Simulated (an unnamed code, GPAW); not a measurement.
**Screening of a field by 2H-NbSTe 3 layers, 2H (AA')**

Wanted: the out-of-plane polarisability of 2H-NbSTe 3 layers, 2H (AA').

Main program and level: GPAW 26.7.0 and the unnamed code; unnamed-code plane waves; layer without images along its normal, relaxation of atoms and in-plane cell, with D3(BJ) dispersion; PAW set soft_1, in the first sound run; inputs show where later runs differ.

## (1) The starting structure

The cell holds 9 atoms: 3 Te, 3 Nb and 3 S. Cell: a = 3.620 Å, b = 3.620 Å, c = 34.587 Å, α = 90.0°, β = 90.0°, γ = 120.0°. Regions: layer 1: 2H-NbSTe, 3 atoms (1 Te, 1 Nb and 1 S); layer 2: 2H-NbSTe, 3 atoms (1 Te, 1 Nb and 1 S); layer 3: 2H-NbSTe, 3 atoms (1 Te, 1 Nb and 1 S). Vacuum lies along c.

## (2) Relaxation

The atoms are relaxed first, since the surface dipole, and with it the work function, follows the positions of the outer layers.

input.yaml reads:

```yaml
crystal:
  lattice:
    - [3.620432, 0.0, 0.0]
    - [-1.810216, 3.1353860847, 0.0]
    - [0.0, 0.0, 34.5869827852]
  atoms:
    - { symbol: Te, position: [0.3333333333, 0.6666666667, 0.2602135045] }
    - { symbol: Nb, position: [0.0, 0.0, 0.31732744] }
    - { symbol: S, position: [0.3333333333, 0.6666666667, 0.3593546838] }
    - { symbol: Te, position: [0.0, 0.0, 0.4504294103] }
    - { symbol: Nb, position: [0.3333333333, 0.6666666667, 0.5075433459] }
    - { symbol: S, position: [0.0, 0.0, 0.5495705897] }
    - { symbol: Te, position: [0.3333333333, 0.6666666667, 0.6406453162] }
    - { symbol: Nb, position: [0.0, 0.0, 0.6977592518] }
    - { symbol: S, position: [0.3333333333, 0.6666666667, 0.7397864955] }
  periodic: [true, true, false]
kpoints:
  mp_grid: { grid: [9, 9, 1] }
hamiltonian:
  xc: pbe
  dispersion: d3bj
  pseudopotentials: { kind: paw, paw: { folder: soft_1 } }
scf:
  occupations: { method: fermi_dirac, width: 0.05 }
relax:
  f_tol: 0.01
  max_steps: 90
  cell: {}
```

Run with:

```console
> dft run input.yaml --threads 4 --pin off --max-ram 8192MiB --backend cpu --events-out ev --progress --plain --runs-dir out
```

Numbers of over 12 decimals in the logs are rounded to 6 here.

Log:

```text
Warning: crystal.periodic: the lattice vector that does not repeat stood 0.000° off the slab's normal, 34.587 Å along it as the deck builds it. The run solves the slab on a vector along the normal, 56.974 Å long, with every atom where it was (on the deck's vector they left 18.00 Å outside them, and the widest stretch free of ions among them is 3.15 Å). A fractional position that the run reports is one of the run's ce [...]
crystal.periodic: the lattice vector that does not repeat stood 0.000° off the slab's normal, 34.587 Å along it as the deck builds it. The run solves the slab on a vector along the normal, 56.974 Å long, with every atom where it was (on the deck's vector they left 18.00 Å outside them, and the widest stretch free of ions among them is 3.15 Å). A fractional position that the run reports is one of the run's cell, which [...]
Engine: dft, aarch64-unknown-linux-gnu
Pseudopotentials: kind: paw
Pseudopotential: Te, paw, valence charge 16, recommended cutoff 420 eV (normal), soft_1/Te.paw
Pseudopotential: Nb, paw, valence charge 13, recommended cutoff 420 eV (normal), soft_1/Nb.paw
Pseudopotential: S, paw, valence charge 6, recommended cutoff 420 eV (normal), soft_1/S.paw
Functional definition: PBE
  parameter kappa = 0.804
  parameter beta = 0.066725
  exchange = pbe_x(kappa = kappa, mu = beta*pi^2/3)
  correlation = pbe_c(beta = beta)
Crystal: 9 atoms, lattice volume = 646.737 Å³
Basis set: ecut = 420 eV, 12491 PW (Γ), exchange–correlation on 50×50×768 points (8 copies of the dense FFT grid, shifted against one another)
Bands: 63, of which v1, the nominal top of the filled ones, is band 53 counted from 1 (52 counted from 0)
Symmetry: 6 space group operations
Space group: P3m1 (ITA 156), of the structure as read, at distance tolerance 8.6e-5 Å
k-points: 12 of 81 (time reversal used)
Non-local potential: Te, projectors of the file, l = 0: 2, l = 1: 2, l = 2: 2, l = 3: 1
Non-local potential: Nb, projectors of the file, l = 0: 3, l = 1: 2, l = 2: 2, l = 3: 1
Non-local potential: S, projectors of the file, l = 0: 2, l = 1: 2, l = 2: 1
PAW form: soft (Blöchl's): semilocal exchange-correlation on the pseudo side does not see the compensation charge
PAW one-centre angular grid: Te, 590 points (default); XC on 64 Gauss nodes
PAW one-centre angular grid: Nb, 590 points (default); XC on 64 Gauss nodes
PAW one-centre angular grid: S, 110 points (default); XC on 64 Gauss nodes
Initial density: superposition of atomic densities (neutral atoms: chi_scale 0, normalization atom)
Initial wavefunctions: pseudopotential atomic-orbital guess
Functional: x = pbe(κ = 0.804, μ = 0.219515), c = pbe(β = 0.066725)
SCF iter   1: F=—  HF=-37317.598484 eV  |F-HF|=—  |Δ(HF+E_count)|=         —  Δρ=3.90e-2  dr2=1.97e1  ethr=3.10e-3  ⟨swp⟩=11.2  Hψ=4356  notcnv=0  defer=8
preconditioner: auto → LDOS  [metal: Δε(μ)=0.022 eV  Ē_g=7.687 eV  σ=0.050 eV  W_gap=0.11  n_scr=54 (ndim 8)  ℏωp=10.4 eV  f_vac=0.641  D(μ)=9.97/eV (n_scr^D=30)  β→1.0]
SCF iter   2: F=—  HF=-37313.455373 eV  |F-HF|=—  |Δ(HF+E_count)|=    4.14e0  Δρ=2.11e-2  dr2=2.94e0  ethr=3.10e-3  ⟨swp⟩=4.1  Hψ=1987  notcnv=0  defer=36
SCF iter   3: F=—  HF=-37313.418197 eV  |F-HF|=—  |Δ(HF+E_count)|=   3.72e-2  Δρ=1.00e-2  dr2=1.46e0  ethr=2.80e-3  ⟨swp⟩=4.7  Hψ=2048  notcnv=0  defer=34
SCF iter   4: F=—  HF=-37313.246502 eV  |F-HF|=—  |Δ(HF+E_count)|=   1.72e-1  Δρ=4.26e-3  dr2=2.64e-1  ethr=1.39e-3  ⟨swp⟩=2.7  Hψ=1101  notcnv=0  defer=34
SCF iter   5: F=—  HF=-37313.204387 eV  |F-HF|=—  |Δ(HF+E_count)|=   4.21e-2  Δρ=7.27e-4  dr2=1.53e-2  ethr=2.52e-4  ⟨swp⟩=3.4  Hψ=1439  notcnv=0  defer=34
SCF iter   6: F=—  HF=-37313.204906 eV  |F-HF|=—  |Δ(HF+E_count)|=   5.20e-4  Δρ=3.39e-4  dr2=1.68e-3  ethr=1.46e-5  ⟨swp⟩=3.1  Hψ=1450  notcnv=0  defer=34
SCF iter   7: F=—  HF=-37313.204977 eV  |F-HF|=—  |Δ(HF+E_count)|=   7.07e-5  Δρ=1.31e-4  dr2=5.59e-4  ethr=1.60e-6  ⟨swp⟩=3.9  Hψ=1757  notcnv=0  defer=34
SCF iter   8: F=—  HF=-37313.204975 eV  |F-HF|=—  |Δ(HF+E_count)|=   1.62e-6  Δρ=6.42e-5  dr2=4.24e-5  ethr=5.33e-7  ⟨swp⟩=2.2  Hψ=991  notcnv=0  defer=34
SCF iter   9: F=—  HF=-37313.205259 eV  |F-HF|=—  |Δ(HF+E_count)|=   2.83e-4  Δρ=2.10e-5  dr2=6.81e-6  ethr=4.04e-8  ⟨swp⟩=3.8  Hψ=1794  notcnv=0  defer=34
SCF iter  10: F=—  HF=-37313.205259 eV  |F-HF|=—  |Δ(HF+E_count)|=   2.56e-8  Δρ=5.23e-6  dr2=5.56e-7  ethr=6.49e-9  ⟨swp⟩=3.3  Hψ=1358  notcnv=0  defer=34
SCF iter  11: F=—  HF=-37313.205259 eV  |F-HF|=—  |Δ(HF+E_count)|=   1.27e-7  Δρ=2.73e-6  dr2=3.05e-7  ethr=9.52e-11  ⟨swp⟩=7.7  Hψ=3548  notcnv=0
SCF iter  12: F=—  HF=-37313.205259 eV  |F-HF|=—  |Δ(HF+E_count)|=   1.82e-8  Δρ=1.38e-6  dr2=1.03e-7  ethr=2.91e-10  ⟨swp⟩=1.8  Hψ=799  notcnv=0  defer=34
SCF iter  13: F=-37313.205259 eV  HF=-37313.205259 eV  |F-HF|=4.90e-9  |Δ(HF+E_count)|=   1.73e-8  Δρ=4.90e-7  dr2=3.16e-9  ethr=9.52e-11  ⟨swp⟩=5.5  Hψ=2659  notcnv=0
SCF 1 converged in 13 iterations: F = -37313.205259 eV  dr2 = 3.16e-9
  greatest PAW one-centre occupation: 0.998 electrons in one spin orbital (limit 2), on the Nb atom at site 7 (counted from 0), in its partial waves of l = 0
relax step   1: F+E_penalty+E_count = -37313.20525885 eV  Δ(F+E_penalty+E_count) = +0.000e0 eV  max|allowed force component| = 1.011e0 eV/Å  Δτ_max = 0.0000 Å  P = -16.718 N/m  Ω = 646.737 Å³  fix = [c, alpha, beta]  reactions: c +0.000 N/m  (13 SCF iters, dr2 threshold 1.00e-7 eV, accepted)
Crystal: 9 atoms, lattice volume = 585.059 Å³
Basis set: ecut = 420 eV, 11375 PW (Γ), exchange–correlation on 50×50×768 points (8 copies of the dense FFT grid, shifted against one another)
Initial density: handed on by an earlier stage of this run
Initial wavefunctions: those handed on with the density
iter 1 solved again at ethr=1.66e-3 eV; its pass at ethr=3.10e-3 eV (dr2=1.75e0 eV) is discarded
SCF iter   1: F=—  HF=-37313.670947 eV  |F-HF|=—  |Δ(HF+E_count)|=         —  Δρ=6.53e-3  dr2=1.76e0  ethr=1.66e-3  ⟨swp⟩=2.5  Hψ=4605  notcnv=0
preconditioner: auto → LDOS  [metal: Δε(μ)=0.018 eV  Ē_g=7.295 eV  σ=0.050 eV  W_gap=0.09  n_scr=36 (ndim 8)  ℏωp=11.0 eV  f_vac=0.648  D(μ)=11.87/eV (n_scr^D=34)  β→1.0]
SCF iter   2: F=—  HF=-37313.541726 eV  |F-HF|=—  |Δ(HF+E_count)|=   1.29e-1  Δρ=3.05e-3  dr2=9.91e-2  ethr=1.66e-3  ⟨swp⟩=3.9  Hψ=1207  notcnv=0
SCF iter   3: F=—  HF=-37313.541502 eV  |F-HF|=—  |Δ(HF+E_count)|=   2.24e-4  Δρ=1.30e-3  dr2=3.85e-2  ethr=9.44e-5  ⟨swp⟩=4.2  Hψ=1852  notcnv=0  defer=6
SCF iter   4: F=—  HF=-37313.536970 eV  |F-HF|=—  |Δ(HF+E_count)|=   4.53e-3  Δρ=5.93e-4  dr2=5.19e-3  ethr=3.66e-5  ⟨swp⟩=2.9  Hψ=1442  notcnv=0  defer=13
[...]
SCF iter   5: F=—  HF=-37313.741632 eV  |F-HF|=—  |Δ(HF+E_count)|=   5.26e-4  Δρ=1.55e-4  dr2=6.55e-4  ethr=5.55e-6  ⟨swp⟩=2.9  Hψ=1137  notcnv=0  defer=7
SCF iter   6: F=—  HF=-37313.741894 eV  |F-HF|=—  |Δ(HF+E_count)|=   2.62e-4  Δρ=5.12e-5  dr2=8.60e-5  ethr=6.24e-7  ⟨swp⟩=3.2  Hψ=1304  notcnv=0  defer=7
SCF iter   7: F=—  HF=-37313.741900 eV  |F-HF|=—  |Δ(HF+E_count)|=   6.14e-6  Δρ=2.42e-5  dr2=1.54e-5  ethr=8.19e-8  ⟨swp⟩=2.8  Hψ=1116  notcnv=0  defer=7
SCF iter   8: F=—  HF=-37313.741902 eV  |F-HF|=—  |Δ(HF+E_count)|=   2.26e-6  Δρ=7.45e-6  dr2=2.43e-6  ethr=1.47e-8  ⟨swp⟩=3.0  Hψ=1242  notcnv=0  defer=7
SCF iter   9: F=-37313.741902 eV  HF=-37313.741902 eV  |F-HF|=1.33e-7  |Δ(HF+E_count)|=   2.18e-7  Δρ=2.84e-6  dr2=2.83e-7  ethr=8.57e-10  ⟨swp⟩=7.5  Hψ=3247  notcnv=0
SCF 3 converged in 9 iterations: F = -37313.741902 eV  dr2 = 2.83e-7
relax step   3: F+E_penalty+E_count = -37313.74190208 eV  Δ(F+E_penalty+E_count) = -2.052e-1 eV  max|allowed force component| = 3.842e-1 eV/Å  Δτ_max = 0.1927 Å  P = +0.453 N/m  Ω = 586.996 Å³  energy of the carried Pulay correction = +2.770e-3 eV  fix = [c, alpha, beta]  reactions: c +0.000 N/m  (9 SCF iters, dr2 threshold 9.00e-7 eV, accepted)
[...]
relax step   4: F+E_penalty+E_count = -37313.77631871 eV  Δ(F+E_penalty+E_count) = -3.442e-2 eV  max|allowed force component| = 2.640e-2 eV/Å  Δτ_max = 0.0566 Å  P = -1.073 N/m  Ω = 599.088 Å³  energy of the carried Pulay correction = +2.188e-3 eV  fix = [c, alpha, beta]  reactions: c -0.000 N/m  (8 SCF iters, dr2 threshold 9.00e-7 eV, accepted)
[...]
relax step   5: F+E_penalty+E_count = -37313.77827719 eV  Δ(F+E_penalty+E_count) = -1.958e-3 eV  max|allowed force component| = 1.219e-2 eV/Å  Δτ_max = 0.0069 Å  P = +0.037 N/m  Ω = 595.695 Å³  energy of the carried Pulay correction = +2.350e-3 eV  fix = [c, alpha, beta]  reactions: c +0.000 N/m  (6 SCF iters, dr2 threshold 4.07e-7 eV, accepted)
[...]
relax step   6: F+E_penalty+E_count = -37313.77831315 eV  Δ(F+E_penalty+E_count) = -3.596e-5 eV  max|allowed force component| = 1.010e-3 eV/Å  Δτ_max = 0.0046 Å  P = +0.003 N/m  Ω = 595.757 Å³  energy of the carried Pulay correction = +2.347e-3 eV  fix = [c, alpha, beta]  reactions: c +0.000 N/m  (8 SCF iters, dr2 threshold 9.29e-9 eV, accepted)
Basis set: ecut = 420 eV, 11621 PW (Γ), exchange–correlation on 48×48×768 points (8 copies of the dense FFT grid, shifted against one another)
Initial wavefunctions: pseudopotential atomic-orbital guess (no wavefunctions were taken with the density)
iter 1 solved again at ethr=4.62e-7 eV; its pass at ethr=3.10e-3 eV (dr2=4.86e-4 eV) is discarded
SCF iter   1: F=—  HF=-37313.775784 eV  |F-HF|=—  |Δ(HF+E_count)|=         —  Δρ=4.93e-5  dr2=2.94e-6  ethr=4.62e-7  ⟨swp⟩=6.3  Hψ=7804  notcnv=0
preconditioner: auto → LDOS  [metal: Δε(μ)=0.031 eV  Ē_g=7.203 eV  σ=0.050 eV  W_gap=0.15  n_scr=36 (ndim 8)  ℏωp=10.9 eV  f_vac=0.651  D(μ)=13.31/eV (n_scr^D=36)  β→1.0]
SCF iter   2: F=—  HF=-37313.776067 eV  |F-HF|=—  |Δ(HF+E_count)|=   2.83e-4  Δρ=1.32e-5  dr2=1.42e-6  ethr=2.80e-9  ⟨swp⟩=4.1  Hψ=2105  notcnv=0
SCF iter   3: F=—  HF=-37313.776067 eV  |F-HF|=—  |Δ(HF+E_count)|=   3.63e-7  Δρ=3.70e-6  dr2=1.29e-7  ethr=1.35e-9  ⟨swp⟩=2.9  Hψ=1561  notcnv=0
SCF iter   4: F=—  HF=-37313.776067 eV  |F-HF|=—  |Δ(HF+E_count)|=   7.32e-8  Δρ=8.15e-7  dr2=5.47e-9  ethr=1.23e-10  ⟨swp⟩=3.6  Hψ=1735  notcnv=0
SCF iter   5: F=—  HF=-37313.776067 eV  |F-HF|=—  |Δ(HF+E_count)|=   1.12e-8  Δρ=2.17e-7  dr2=8.45e-10  ethr=5.21e-12  ⟨swp⟩=3.0  Hψ=1664  notcnv=0
SCF iter   6: F=—  HF=-37313.776067 eV  |F-HF|=—  |Δ(HF+E_count)|=   1.60e-9  Δρ=8.64e-8  dr2=4.15e-10  ethr=1.00e-12  ⟨swp⟩=3.7  Hψ=1623  notcnv=0
SCF iter   7: F=—  HF=-37313.776067 eV  |F-HF|=—  |Δ(HF+E_count)|=   1.91e-9  Δρ=4.57e-8  dr2=8.84e-11  ethr=1.00e-12  ⟨swp⟩=1.3  Hψ=802  notcnv=0
SCF iter   8: F=-37313.776067 eV  HF=-37313.776067 eV  |F-HF|=7.57e-10  |Δ(HF+E_count)|=  6.11e-10  Δρ=1.60e-8  dr2=3.60e-12  ethr=1.00e-12  ⟨swp⟩=9.8  Hψ=5314  notcnv=0
SCF 7 converged in 8 iterations: F = -37313.776067 eV  dr2 = 3.60e-12
relax step   7: F+E_penalty+E_count = -37313.77606704 eV  Δ(F+E_penalty+E_count) = +2.246e-3 eV  max|allowed force component| = 1.308e-3 eV/Å  Δτ_max = 0.0000 Å  P = -0.003 N/m  Ω = 595.757 Å³  fix = [c, alpha, beta]  reactions: c -0.000 N/m  stress off target by 3.36e-3 N/m on what of the cell is left free  SCF on the basis re-selected at this cell (its energy is not comparable with the rows above)  (8 SCF iters)
basis re-selected at this cell: Δ(F+E_penalty+E_count) = +2.246e-3 eV, ΔP = -0.006 N/m vs the last step (what re-selecting the basis moved, of the pressure what is left beyond the Pulay correction that the steps carried, after the strain that the cell walked since its last selection, with what the two solves' SCF thresholds leave and, on support functions, any second-order correction that the steps lacked; it is no measure of the basis error at this ecutwfc). The dense FFT grid was sized anew with the basis: this SCF ran on 24×24×384 points, the steps before it on 25×25×384, so part of this shift can come from that change (see relax.cell in the input reference). [rest of the remark cut]
SCF converged after 8 iterations
Free energy (F): -37313.776067 eV
Harris-Foulkes:  -37313.776067 eV  (|F-HF|=7.57e-10)
Internal energy: -37313.674295 eV  (E = F + TS)
E sigma→0 (E₀):  -37313.725181 eV
Entropy (-TS):   -0.101772 eV (-11.308 meV/atom)
Fermi energy:    -5.197132 eV
--- Per-component energies (eV) ---
  E_band       = -2772.528014
  E_kinetic    = 1954.982887
  E_local      = -770470.659788  (includes V_loc(G=0)·N_el)
  E_nonlocal   = 585.280969
  E_hartree    = 383943.311120
  E_xc         = -1132.456458
  E_vxc        = -1157.550007  (∫ρ·V_xc dr)
  E_paw        = -25086.782191  (= ΣΔE_a)
  E_vpaw       = -1571.204765  (= ΣTr[D̂ρ^β])
  E_aug_tail   = 0.000397  (compensation charges beyond the density's cutoff)
  E_ewald      = 372896.600486
  E_disp       = -3.951717  (pairwise vdW)
  E_smearing   = -0.101772  (= −TS)
  E_closure    = 0.000000  (closes the sum)
  Σ components = -37313.776067   (vs F -37313.776067, Δ=0.00e0)
--- Forces (eV/Å), atoms counted from 1 ---
  atom   1  Te    -0.00000000    -0.00000000    -0.00130849
  atom   2  Nb    -0.00000000    -0.00000000     0.00044805
  atom   3  S      0.00000000    -0.00000000     0.00008323
  atom   4  Te     0.00000000     0.00000000    -0.00077025
  atom   5  Nb    -0.00000000     0.00000000     0.00026934
  atom   6  S      0.00000000     0.00000000     0.00077472
  atom   7  Te     0.00000000    -0.00000000     0.00022406
  atom   8  Nb     0.00000000    -0.00000000    -0.00014039
  atom   9  S      0.00000000    -0.00000000     0.00041953
  max |Σ_I F_I| component: 1.97e-7 eV/Å
--- 2D stress c σ (N/m, compression-positive) ---
       -0.003362      -0.000000       0.000000
       -0.000000      -0.003362      -0.000000
        0.000000      -0.000000      -0.000000
  P = ½ c Tr σ = -0.0034 N/m
--- Relaxed structure (6 steps of the walk, 6 accepted, 1 SCFs on fresh bases) ---
  F+E_penalty+E_count = -37313.77606704 eV   max|allowed force component| = 1.308e-3 eV/Å   (the final SCF, on the basis selected at the relaxed cell)
  cell:  # Å, volume = 595.7568 Å³
    - [3.474809, 0.0, 0]
    - [-1.737405, 3.009273, 0]
    - [0, 0, 56.973966]
  atoms:
    - { symbol: Te, position: [0.333333, 0.666667, 0.161088] }
    - { symbol: Nb, position: [0, -2.1701890401338497e-17, 0.195477] }
    - { symbol: S, position: [0.333333, 0.666667, 0.220561] }
    - { symbol: Te, position: [0, -2.1701890401338497e-17, 0.273743] }
    - { symbol: Nb, position: [0.333333, 0.666667, 0.308178] }
    - { symbol: S, position: [0, -2.1701890401338497e-17, 0.333237] }
    - { symbol: Te, position: [0.333333, 0.666667, 0.386386] }
    - { symbol: Nb, position: [0, -2.1701890401338497e-17, 0.420997] }
    - { symbol: S, position: [0.333333, 0.666667, 0.445869] }
```

Wall time 1.8 min (4 threads of Arm Neoverse V1, shared host); peak memory 1.4 GiB; 6.7 min of CPU time.

This run has no spin polarisation although its electron count is odd.

Step by step:

```csv
step,energy less that of the first step (eV),largest force component (eV/Å),volume (Å³)
1,0.0000,1.0110,646.74
2,-0.3314,1.4545,585.06
3,-0.5366,0.3842,587.00
4,-0.5711,0.0264,599.09
5,-0.5730,0.0122,595.70
6,-0.5731,0.0010,595.76
7*,-0.5708,0.0013,595.76
```

Relaxation steps marked * repeat the geometry before them on a plane-wave basis chosen anew for their cell, so energy and pressure can jump there.

Forces are held to the 6 operations that the run works with; a distortion that breaks them can't arise in this run.

```csv
cell as run,before,after,change
a (Å),3.620,3.475,-4.0 %
b (Å),3.620,3.475,-4.0 %
```

The atoms that moved most (Å, along periodic axes as changes of fractional coordinates times the final cell, across vacuum about the mean position):

```csv
atom,dx,dy,dz,length
S9,0.000,0.000,-0.184,0.184
Te1,0.000,0.000,0.178,0.178
Nb2,0.000,0.000,0.162,0.162
Nb8,0.000,0.000,-0.147,0.147
Te7,0.000,0.000,-0.144,0.144
S3,0.000,0.000,0.137,0.137
S6,0.000,0.000,-0.022,0.022
Te4,0.000,0.000,0.017,0.017
```

This step gave:

- free energy: -37313.7761 eV
- smearing term TS: 0.1018 eV
- symmetry operations: 6

The relaxation lowered the energy of the cell by 0.571 eV.

[end of part 1 of 2]

[Logs are printed without paths, hosts, clocks, repeated set-up lines and the standing remarks that a program may print on its own settings, such as how far it seeks lower states.]

[Hosts, paths, dates, database ids (printed as entryN), source tags and the programs' standing remarks are cut or masked in the printed files.]
